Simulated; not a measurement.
# The 2H-WSeTe bilayer (2H stacking) between two gates, part 2 of 3

Aim: screening and gap of the neutral 2H-WSeTe bilayer (2H stacking) between oppositely charged gates.

Plane-wave DFT, PBE-D3(BJ), built-in PAW.

So far. Step 2 (Relaxation): The lattice constant a goes from 3.435 to 3.392 Å.

## 3. Gated layer, displacement field 0, start network

The slab is cut off from its images along the normal. Two sheets of opposite charge stand for the gates, so the stack stays neutral in a displacement field; barriers ahead of the sheets keep electrons from leaking to them. The uncharged case sets the zero.

The cell differs from the one that the last finished run ended in (c 52.815 → 51.052 Å).

input.yaml reads:

```yaml
crystal:
  lattice:
    - [3.3915397778, 0.0, 0.0]
    - [-1.6957698889, 2.9371596055, 0.0]
    - [0.0, 0.0, 51.0517994257]
  atoms:
    - { symbol: Te, position: [0.3333333333, 0.6666666667, 0.4005735396] }
    - { symbol: W, position: [0.0, 0.0, 0.4374206305] }
    - { symbol: Se, position: [0.3333333333, 0.6666666667, 0.469397503] }
    - { symbol: Te, position: [0.0, 0.0, 0.5305688091] }
    - { symbol: W, position: [0.3333333333, 0.6666666667, 0.567448817] }
    - { symbol: Se, position: [0.0, 0.0, 0.5994264604] }
  periodic: [true, true, false]
  symmetry: { detect: true }
kpoints:
  mp_grid: { grid: [24, 24, 1] }
  band_path:
    path: [[0, 0, 0], [0.5, 0, 0], [0.33333333, 0.33333333, 0], [0, 0, 0]]
    npoints: 16
hamiltonian:
  xc: pbe
  dispersion: d3bj
scf:
  occupations: { method: fermi_dirac, width: 0.02585 }
  convergence: { dr2_threshold: 1.0e-10 }
output:
  forces: true
  eigenvalues: true
  dos: { projected: true, e_range: [-3, 3], de: 0.01 }
  write_potential: true
  write_density: true
  volumetric_format: npy
  elf: true
external_charges:
  - { charge: 0, barrier: 10, axis: 3, height: 34.102, sigma: 0.25 }
  - { charge: 0, barrier: 10, axis: 3, height: 16.95, sigma: 0.25 }
```

The run is started by

```
$ dft run input.yaml --threads 4 --pin off --max-ram 8192MiB --backend cpu --events-out ev --progress --plain --runs-dir out
```

Numbers of over 12 decimals in the logs are rounded to 6 here.

The program printed:

```text
[...]
Crystal: 6 atoms, lattice volume = 508.552 Å³
Basis set: ecut = 420 eV, 9963 PW (Γ), exchange–correlation on 48×48×720 points (8 copies of the dense FFT grid, shifted against one another)
Bands: 56, of which v1, the nominal top of the filled ones, is band 46 counted from 1 (45 counted from 0)
Symmetry: 6 space group operations
[...]
k-points: 61 of 576 (time reversal used)
[...]
SCF iter   1: F=—  HF=-45671.995683 eV  |F-HF|=—  |Δ(HF+E_count)|=         —  Δρ=2.88e-3  dr2=8.66e-1  ethr=1.77e-3  ⟨swp⟩=18.8  Hψ=24574  notcnv=0  defer=35
[...]
SCF iter  18: F=-45671.933624 eV  HF=-45671.933624 eV  |F-HF|=2.91e-10  |Δ(HF+E_count)|=   1.42e-9  Δρ=9.05e-8  dr2=4.33e-11  ethr=1.00e-12  ⟨swp⟩=27.1  Hψ=33916  notcnv=0
SCF 1 converged in 18 iterations: F = -45671.933624 eV  dr2 = 4.33e-11
[...]
NSCF: frozen V_eff on 49 k-points
[...]
SCF converged after 18 iterations
Free energy (F): -45671.933624 eV
[...]
Internal energy: -45671.933624 eV  (E = F + TS)
E sigma→0 (E₀):  -45671.933624 eV
Fermi energy:    -4.176352 eV
[...]
--- Forces (eV/Å), atoms and charges each counted from 1 ---
  atom   1  Te    -0.00000000    -0.00000000     0.01160562
  atom   2  W      0.00000000     0.00000000     0.00282243
  atom   3  Se    -0.00000000    -0.00000000    -0.00011337
  atom   4  Te     0.00000000     0.00000000     0.00027634
  atom   5  W     -0.00000000    -0.00000000    -0.00224943
  atom   6  Se     0.00000000     0.00000000    -0.00504658
  external charge   1     0.00000000     0.00000000     0.00704352
  external charge   2     0.00000000     0.00000000    -0.01433824
  max |Σ_I F_I| component, the external charges' with the atoms': 2.94e-7 eV/Å
--- Band table (eV; the first three rows and the last of 61) ---
  k-point 0: bands = [... 42 lower, -5.3331, -5.3331, -5.1378, -4.6238, -2.2645, -2.2645, -1.6294, -1.6294, ... 6 higher]
  k-point 1: bands = [... 42 lower, -5.4161, -5.3677, -5.0867, -4.6480, -2.3219, -2.2493, -1.7133, -1.6118, ... 6 higher]
  k-point 2: bands = [... 42 lower, -5.5671, -5.4598, -5.0491, -4.7231, -2.4441, -2.2298, -1.9638, -1.8957, ... 6 higher]
  k-point 60: bands = [... 42 lower, -7.1973, -6.6386, -5.1632, -4.5867, -3.6453, -3.0622, -2.9174, -2.0832, ... 6 higher]
```

Wall time 77 s (4 threads of Intel Xeon Platinum 8375C at 2.90GHz (Ice Lake), shared host); peak memory 2 GiB; 5 min of CPU time.

Reading the cycles: dr2 is the Hartree energy of the density residual (eV), the measure of convergence; HF is the Harris–Foulkes estimate of the energy, which meets the free energy F at convergence.

Numbers from this step:

```yaml
gap_along_the_path: 0.8399 eV
smallest_direct_gap_along_the_path: 0.9414 eV
gap_the_smaller_of_path_and_mesh: 0.8399 eV
potential_beyond_the_upper_barrier_and_gate_less_the_barrier_from_the_fermi_level: 4.826 eV
```

Running mean over a fixed 2.7 Å (it still follows the layers) of the planar mean; beyond a gate it holds the 10 eV model barrier. Electron's electrostatic potential energy less the Fermi level against z:

| z (Å) | electron's electrostatic potential energy less the Fermi level (eV) |
| --- | --- |
| 4 | 13.5 |
| 6 | 13.5 |
| 8 | 13.5 |
| 10 | 13.5 |
| 12 | 13.5 |
| 14 | 13.5 |
| 16 | 12.0 |
| 18 | 4.28 |
| 20 | -2.11 |
| 22 | -9.46 |
| 24 | -4.44 |
| 26 | -0.230 |
| 28 | -7.32 |
| 30 | -7.75 |
| 32 | 2.03 |
| 34 | 9.44 |
| 36 | 14.8 |
| 38 | 14.8 |
| 40 | 14.8 |
| 42 | 14.8 |
| 44 | 14.8 |
| 46 | 14.8 |

The density of states has structure finer than the step of the table below, so its rows give means over 0.2 eV, whole bins alone (the curve runs from -3 to 2.41 eV). Peaks (eV: height): -2.43: 14.2, -1.44: 9.00, -0.88: 12.3, 1.35: 11.9, 1.51: 10.5, 1.86: 11.6, 2.04: 11.9.

Table of density of states by energy, zero at the Fermi level of the run, which the smearing sets inside the gap; means over each step:

| energy (eV) | density of states (states/eV a cell) |
| --- | --- |
| -2.8 | 4.51 |
| -2.6 | 4.58 |
| -2.4 | 8.05 |
| -2.2 | 4.37 |
| -2.0 | 5.60 |
| -1.8 | 3.98 |
| -1.6 | 4.41 |
| -1.4 | 6.72 |
| -1.2 | 2.72 |
| -1.0 | 3.22 |
| -0.8 | 5.38 |
| -0.6 | 1.92 |
| -0.4 | 0.364 |
| -0.2 | 0 |
| 0.0 | 0 |
| 0.2 | 0 |
| 0.4 | 0.394 |
| 0.6 | 2.16 |
| 0.8 | 3.42 |
| 1.0 | 2.30 |
| 1.2 | 5.48 |
| 1.4 | 8.73 |
| 1.6 | 4.27 |
| 1.8 | 6.74 |
| 2.0 | 7.96 |
| 2.2 | 4.91 |

Projected DOS per atom over height of the atomic layer and energy from the Fermi level. Layers: Te W Se Te W Se from below.

Ten even steps from '_' (0.00 states/eV) to '@' (3.94 states/eV), each cell a mean:
```
__--....++::
__::__..##..
..==::..##..
..++..__::__
::@@....==__
__--____..__
..==________
..--________
____________
____________
____________
____________
________--__
______::**::
__::____..__
::**::..--__
__::__..::..
..--__::..::
::--__::....
::::..--==--
::..::......
--::--..::..
```
Columns: height of the atomic layer (Å) from 20.4 to 30.6 (not evenly spaced); rows upwards: energy from the Fermi level (eV) from -2.98 to 2.42.

The electronic bands at the labelled points (eV, zero at the Fermi level of the run, which the smearing sets inside the gap):

| point | band 43 | band 44 | band 45 | band 46 | band 47 | band 48 | band 49 | band 50 |
| --- | --- | --- | --- | --- | --- | --- | --- | --- |
| Γ | -1.16 | -1.16 | -0.96 | -0.45 | 1.91 | 1.91 | 2.55 | 2.55 |
| halfway | -1.99 | -1.68 | -1.41 | -1.19 | 0.79 | 1.38 | 1.44 | 2.02 |
| M | -1.93 | -1.50 | -1.31 | -0.89 | 1.26 | 1.33 | 1.84 | 2.00 |
| halfway | -2.86 | -2.38 | -1.24 | -0.64 | 1.00 | 1.54 | 1.68 | 1.91 |
| K | -3.02 | -2.46 | -0.99 | -0.41 | 0.53 | 1.11 | 1.26 | 2.09 |
| halfway | -2.14 | -1.68 | -1.46 | -0.87 | 0.49 | 1.07 | 1.31 | 1.73 |
| Γ | -1.16 | -1.16 | -0.96 | -0.45 | 1.91 | 1.91 | 2.55 | 2.55 |

Electrostatic potential energy in the ca plane at fractional y = 0.667, with atoms of Te and Se and W within 0.2 Å of it. With pseudopotentials it is smooth inside the atoms' cores, unlike the true potential.

Values in eV, 5 rows by 16 columns, each cell a mean:
```
  9   9   1  -1  -2  -5  -8 -17  -6  -2  -1 -11 -15  -5  -5 -12
  9   9   1  -1  -4 -13  -9 -12  -9  -7  -2  -8 -10 -11 -10  -7
  9   9   1  -1 -12  -3 -14  -6 -19 -19  -3  -2  -6 -36 -34  -4
  9   9   1  -1 -13   6 -14  -5 -19 -18  -3  -2  -6 -40 -38  -4
  9   9   1  -1  -8 -17 -11  -9 -14 -13  -2  -5  -8 -20 -19  -5
```
Columns run along c (16.0 Å, from fractional 0.30 to 0.61 of the cell; values clipped at the 3rd and 97th percentile), rows up along a (3.4 Å). Atoms in or near the plane, at fractional coordinates: Te at (0.40, 0.33), Se at (0.47, 0.33), W at (0.57, 0.33).

Valence density in the ca plane at fractional y = 0.667, with atoms of Te and Se and W within 0.2 Å of it. It is the smooth field of the valence electrons, not physical close to the nuclei.

Ten steps, logarithmic in the rise over the least value, from '0' (0 e/Å³) to '9' (28 e/Å³), each cell a mean:
```
00000000000000111112221110000001222111111122
00000000000000011112221110000011222111111122
00000000000001111111211111000001121111111111
00000000000012332211112233210000111123432111
00000000000124665211112576310000011235653110
00000000000125886311113799521000001246664210
00000000000125776311113698421000011246664210
00000000000013453211112344210000111134542111
00000000000001222111111221100001111112221111
```
Columns run along c (16.0 Å, from fractional 0.30 to 0.61 of the cell), rows up along a (3.4 Å). Atoms in or near the plane, at fractional coordinates: Te at (0.40, 0.33), Se at (0.47, 0.33), W at (0.57, 0.33).

ELF in the ca plane at fractional y = 0.667, with atoms of Te and Se and W within 0.2 Å of it. It is the smooth field of the valence electrons, not physical close to the nuclei.

Ten even steps from '0' (0.00) to '9' (0.85), each cell a mean:
```
00000000000000012344442233224431004776566533
00000000000000001123332233222210014776556543
00000000000000134555564222246664203666566422
00000000000002578765566422478888611345664345
00000000000024799741145423687689930123443577
00000000000136899620024423674269950001223752
00000000000025899620035423675479940012333664
00000000000013689753356423588899820234553467
00000000000001357766665322368887412566665323
```
Columns run along c (16.0 Å, from fractional 0.26 to 0.58 of the cell), rows up along a (3.4 Å). Atoms in or near the plane, at fractional coordinates: Te at (0.40, 0.33), Se at (0.47, 0.33), W at (0.57, 0.33).

The gap, the smaller of path and mesh, is 0.840 eV.

## 4. Gated layer, displacement field 0.905 V/nm

input.yaml: that of step 3 with these lines changed.

```diff
@@ -28,3 +28,2 @@
   eigenvalues: true
-  dos: { projected: true, e_range: [-3, 3], de: 0.01 }
   write_potential: true
@@ -32,5 +31,6 @@
   volumetric_format: npy
-  elf: true
 external_charges:
   - { charge: 0, barrier: 10, axis: 3, height: 34.102, sigma: 0.25 }
+  - { charge: -0.004981, axis: 3, height: 35.602, sigma: 0.5 }
   - { charge: 0, barrier: 10, axis: 3, height: 16.95, sigma: 0.25 }
+  - { charge: 0.004981, axis: 3, height: 15.45, sigma: 0.5 }
```

The program printed:

```text
[...]
Crystal: 6 atoms, lattice volume = 508.552 Å³
Basis set: ecut = 420 eV, 9963 PW (Γ), exchange–correlation on 48×48×720 points (8 copies of the dense FFT grid, shifted against one another)
Bands: 56, of which v1, the nominal top of the filled ones, is band 46 counted from 1 (45 counted from 0)
Symmetry: 6 space group operations
[...]
k-points: 61 of 576 (time reversal used)
[...]
SCF iter   1: F=—  HF=-45672.628040 eV  |F-HF|=—  |Δ(HF+E_count)|=         —  Δρ=1.57e-2  dr2=4.46e0  ethr=3.10e-3  ⟨swp⟩=19.2  Hψ=25096  notcnv=0
[...]
SCF iter  20: F=-45671.925407 eV  HF=-45671.925407 eV  |F-HF|=3.35e-10  |Δ(HF+E_count)|=  3.57e-10  Δρ=7.86e-8  dr2=8.39e-11  ethr=1.00e-12  ⟨swp⟩=29.2  Hψ=32323  notcnv=0
SCF 1 converged in 20 iterations: F = -45671.925407 eV  dr2 = 8.39e-11
[...]
SCF converged after 20 iterations
Free energy (F): -45671.925407 eV
[...]
Internal energy: -45671.925407 eV  (E = F + TS)
E sigma→0 (E₀):  -45671.925407 eV
Fermi energy:    -4.187915 eV
[...]
--- Forces (eV/Å), atoms and charges each counted from 1 ---
  atom   1  Te    -0.00000000    -0.00000000     0.01727536
  atom   2  W      0.00000000     0.00000000    -0.00791600
  atom   3  Se    -0.00000000    -0.00000000     0.00589881
  atom   4  Te     0.00000000     0.00000000     0.00484490
  atom   5  W     -0.00000000    -0.00000000    -0.01109661
  atom   6  Se     0.00000000     0.00000000    -0.00065247
  external charge   1     0.00000000     0.00000000     0.00666994
  external charge   2     0.00000000     0.00000000    -0.00022550
  external charge   3     0.00000000     0.00000000    -0.01502630
  external charge   4     0.00000000     0.00000000     0.00022497
  max |Σ_I F_I| component, the external charges' with the atoms': 2.91e-6 eV/Å
--- Band table (eV; the first three rows and the last of 61) ---
  k-point 0: bands = [... 42 lower, -5.3139, -5.3139, -5.1404, -4.6183, -2.3021, -2.3021, -1.6049, -1.6049, ... 6 higher]
  k-point 1: bands = [... 42 lower, -5.4033, -5.3486, -5.0851, -4.6415, -2.3594, -2.2867, -1.6885, -1.6127, ... 6 higher]
  k-point 2: bands = [... 42 lower, -5.5599, -5.4410, -5.0497, -4.7123, -2.4810, -2.2671, -2.0114, -1.8705, ... 6 higher]
  k-point 60: bands = [... 42 lower, -7.2317, -6.6207, -5.2051, -4.5699, -3.6869, -3.0427, -2.9497, -2.0743, ... 6 higher]
```

Wall time 76 s (4 threads); peak memory 1.7 GiB.

Numbers from this step:

```yaml
gap_along_the_path: 0.7848 eV
smallest_direct_gap_along_the_path: 0.8830 eV
gap_the_smaller_of_path_and_mesh: 0.7848 eV
potential_beyond_the_upper_barrier_and_gate_less_the_barrier_from_the_fermi_level: 5.214 eV
```

The electronic bands at the labelled points (eV, zero at the Fermi level of the run, which the smearing sets inside the gap):

```
  point  band 43  band 44  band 45  band 46  band 47  band 48  band 49  band 50
      Γ    -1.13    -1.13    -0.95    -0.43     1.89     1.89     2.58     2.58
halfway    -2.03    -1.69    -1.38    -1.15     0.75     1.39     1.41     2.02
      M    -1.95    -1.53    -1.28    -0.86     1.23     1.29     1.87     2.01
halfway    -2.84    -2.35    -1.27    -0.61     0.97     1.55     1.66     1.91
      K    -3.04    -2.43    -1.02    -0.38     0.50     1.15     1.24     2.11
halfway    -2.11    -1.66    -1.49    -0.84     0.46     1.08     1.28     1.73
      Γ    -1.13    -1.13    -0.95    -0.43     1.89     1.89     2.58     2.58
```

The gap, the smaller of path and mesh, is 0.785 eV.

## 5. Gated layer, displacement field 1.81 V/nm

input.yaml: that of step 4 with these lines changed.

```diff
@@ -33,4 +33,4 @@
   - { charge: 0, barrier: 10, axis: 3, height: 34.102, sigma: 0.25 }
-  - { charge: -0.004981, axis: 3, height: 35.602, sigma: 0.5 }
+  - { charge: -0.009961, axis: 3, height: 35.602, sigma: 0.5 }
   - { charge: 0, barrier: 10, axis: 3, height: 16.95, sigma: 0.25 }
-  - { charge: 0.004981, axis: 3, height: 15.45, sigma: 0.5 }
+  - { charge: 0.009961, axis: 3, height: 15.45, sigma: 0.5 }
```

The program printed:

```text
[...]
Crystal: 6 atoms, lattice volume = 508.552 Å³
Basis set: ecut = 420 eV, 9963 PW (Γ), exchange–correlation on 48×48×720 points (8 copies of the dense FFT grid, shifted against one another)
Bands: 56, of which v1, the nominal top of the filled ones, is band 46 counted from 1 (45 counted from 0)
Symmetry: 6 space group operations
[...]
k-points: 61 of 576 (time reversal used)
[...]
--- Band table (eV; the first three rows and the last of 61) ---
  k-point 0: bands = [... 42 lower, -5.2959, -5.2959, -5.1461, -4.6110, -2.3404, -2.3404, -1.5816, -1.5816, ... 6 higher]
  k-point 1: bands = [... 42 lower, -5.3924, -5.3307, -5.0858, -4.6333, -2.3975, -2.3249, -1.6710, -1.6552, ... 6 higher]
  k-point 2: bands = [... 42 lower, -5.5545, -5.4234, -5.0531, -4.6995, -2.5186, -2.3051, -2.0607, -1.8456, ... 6 higher]
  k-point 60: bands = [... 42 lower, -7.2650, -6.6037, -5.2478, -4.5542, -3.7291, -3.0244, -2.9839, -2.0655, ... 6 higher]
[key lines of the parts left out:]
SCF converged after 20 iterations
Free energy (F): -45671.913706 eV
Fermi energy:    -4.200510 eV
```

Wall time 76 s (4 threads); peak memory 1.8 GiB.

The electronic bands at the labelled points (eV, zero at the Fermi level of the run, which the smearing sets inside the gap):

| point | band 43 | band 44 | band 45 | band 46 | band 47 | band 48 | band 49 | band 50 |
| --- | --- | --- | --- | --- | --- | --- | --- | --- |
| Γ | -1.10 | -1.10 | -0.95 | -0.41 | 1.86 | 1.86 | 2.62 | 2.62 |
| halfway | -2.03 | -1.69 | -1.36 | -1.11 | 0.72 | 1.39 | 1.41 | 2.02 |
| M | -1.98 | -1.56 | -1.24 | -0.83 | 1.20 | 1.26 | 1.90 | 2.03 |
| halfway | -2.81 | -2.32 | -1.30 | -0.58 | 0.94 | 1.56 | 1.65 | 1.90 |
| K | -3.06 | -2.40 | -1.05 | -0.35 | 0.47 | 1.18 | 1.22 | 2.13 |
| halfway | -2.08 | -1.63 | -1.51 | -0.80 | 0.43 | 1.09 | 1.25 | 1.73 |
| Γ | -1.10 | -1.10 | -0.95 | -0.41 | 1.86 | 1.86 | 2.62 | 2.62 |

The gap, the smaller of path and mesh, is 0.729 eV.

## 6. Gated layer, displacement field 2.71 V/nm

input.yaml: that of step 5 with these lines changed.

```diff
@@ -33,4 +33,4 @@
   - { charge: 0, barrier: 10, axis: 3, height: 34.102, sigma: 0.25 }
-  - { charge: -0.009961, axis: 3, height: 35.602, sigma: 0.5 }
+  - { charge: -0.014942, axis: 3, height: 35.602, sigma: 0.5 }
   - { charge: 0, barrier: 10, axis: 3, height: 16.95, sigma: 0.25 }
-  - { charge: 0.009961, axis: 3, height: 15.45, sigma: 0.5 }
+  - { charge: 0.014942, axis: 3, height: 15.45, sigma: 0.5 }
```

The program printed:

```text
[...]
Crystal: 6 atoms, lattice volume = 508.552 Å³
Basis set: ecut = 420 eV, 9963 PW (Γ), exchange–correlation on 48×48×720 points (8 copies of the dense FFT grid, shifted against one another)
Bands: 56, of which v1, the nominal top of the filled ones, is band 46 counted from 1 (45 counted from 0)
Symmetry: 6 space group operations
[...]
k-points: 61 of 576 (time reversal used)
[...]
--- Band table (eV; the first three rows and the last of 61) ---
  k-point 0: bands = [... 42 lower, -5.2791, -5.2791, -5.1544, -4.6024, -2.3794, -2.3794, -1.5598, -1.5598, ... 6 higher]
  k-point 1: bands = [... 42 lower, -5.3836, -5.3140, -5.0885, -4.6235, -2.4362, -2.3638, -1.7131, -1.6402, ... 6 higher]
  k-point 2: bands = [... 42 lower, -5.5511, -5.4069, -5.0586, -4.6852, -2.5569, -2.3438, -2.1109, -1.8219, ... 6 higher]
  k-point 60: bands = [... 42 lower, -7.2968, -6.5877, -5.2913, -4.5396, -3.7719, -3.0197, -3.0074, -2.0570, ... 6 higher]
[key lines of the parts left out:]
SCF converged after 21 iterations
Free energy (F): -45671.898522 eV
Fermi energy:    -4.214246 eV
```

Run time: 86 s. Hardware: 4 threads; peak memory 1.8 GiB; 5.6 min of CPU time.

The gap, the smaller of path and mesh, is 0.673 eV.

## 7. Gated layer, displacement field 3.62 V/nm

input.yaml: that of step 6 with these lines changed.

```diff
@@ -28,2 +28,3 @@
   eigenvalues: true
+  dos: { projected: true, e_range: [-3, 3], de: 0.01 }
   write_potential: true
@@ -31,6 +32,7 @@
   volumetric_format: npy
+  elf: true
 external_charges:
   - { charge: 0, barrier: 10, axis: 3, height: 34.102, sigma: 0.25 }
-  - { charge: -0.014942, axis: 3, height: 35.602, sigma: 0.5 }
+  - { charge: -0.019923, axis: 3, height: 35.602, sigma: 0.5 }
   - { charge: 0, barrier: 10, axis: 3, height: 16.95, sigma: 0.25 }
-  - { charge: 0.014942, axis: 3, height: 15.45, sigma: 0.5 }
+  - { charge: 0.019923, axis: 3, height: 15.45, sigma: 0.5 }
```

The program printed:

```text
[...]
Crystal: 6 atoms, lattice volume = 508.552 Å³
Basis set: ecut = 420 eV, 9963 PW (Γ), exchange–correlation on 48×48×720 points (8 copies of the dense FFT grid, shifted against one another)
Bands: 56, of which v1, the nominal top of the filled ones, is band 46 counted from 1 (45 counted from 0)
Symmetry: 6 space group operations
[...]
k-points: 61 of 576 (time reversal used)
[...]
--- Band table (eV; the first three rows and the last of 61) ---
  k-point 0: bands = [... 42 lower, -5.2636, -5.2636, -5.1652, -4.5928, -2.4190, -2.4190, -1.5825, -1.5825, ... 6 higher]
  k-point 1: bands = [... 42 lower, -5.3771, -5.2986, -5.0926, -4.6127, -2.4756, -2.4032, -1.7632, -1.6192, ... 6 higher]
  k-point 2: bands = [... 42 lower, -5.5496, -5.3917, -5.0656, -4.6700, -2.5958, -2.3831, -2.1619, -1.7994, ... 6 higher]
  k-point 60: bands = [... 42 lower, -7.3268, -6.5726, -5.3355, -4.5262, -3.8153, -3.0569, -2.9916, -2.0993, ... 6 higher]
[key lines of the parts left out:]
SCF converged after 21 iterations
Free energy (F): -45671.879860 eV
Fermi energy:    -4.229134 eV
```

Elapsed: 81 s, on 4 threads; peak memory 2 GiB.

The gap, the smaller of path and mesh, is 0.616 eV.

(Part 2 of 3 ends here.)

[Logs are printed without paths, hosts, clocks, repeated set-up lines and the standing remarks that a program may print on its own settings, such as how far it seeks lower states.]

[Hosts, paths, dates, database ids (printed as entryN), source tags and the programs' standing remarks are cut or masked in the printed files.]

[Maps of the electrostatic potential energy from the program leave out the sawtooth potential of an applied field or a dipole correction, so their vacuum need not be flat; planar profiles and work functions include it.]
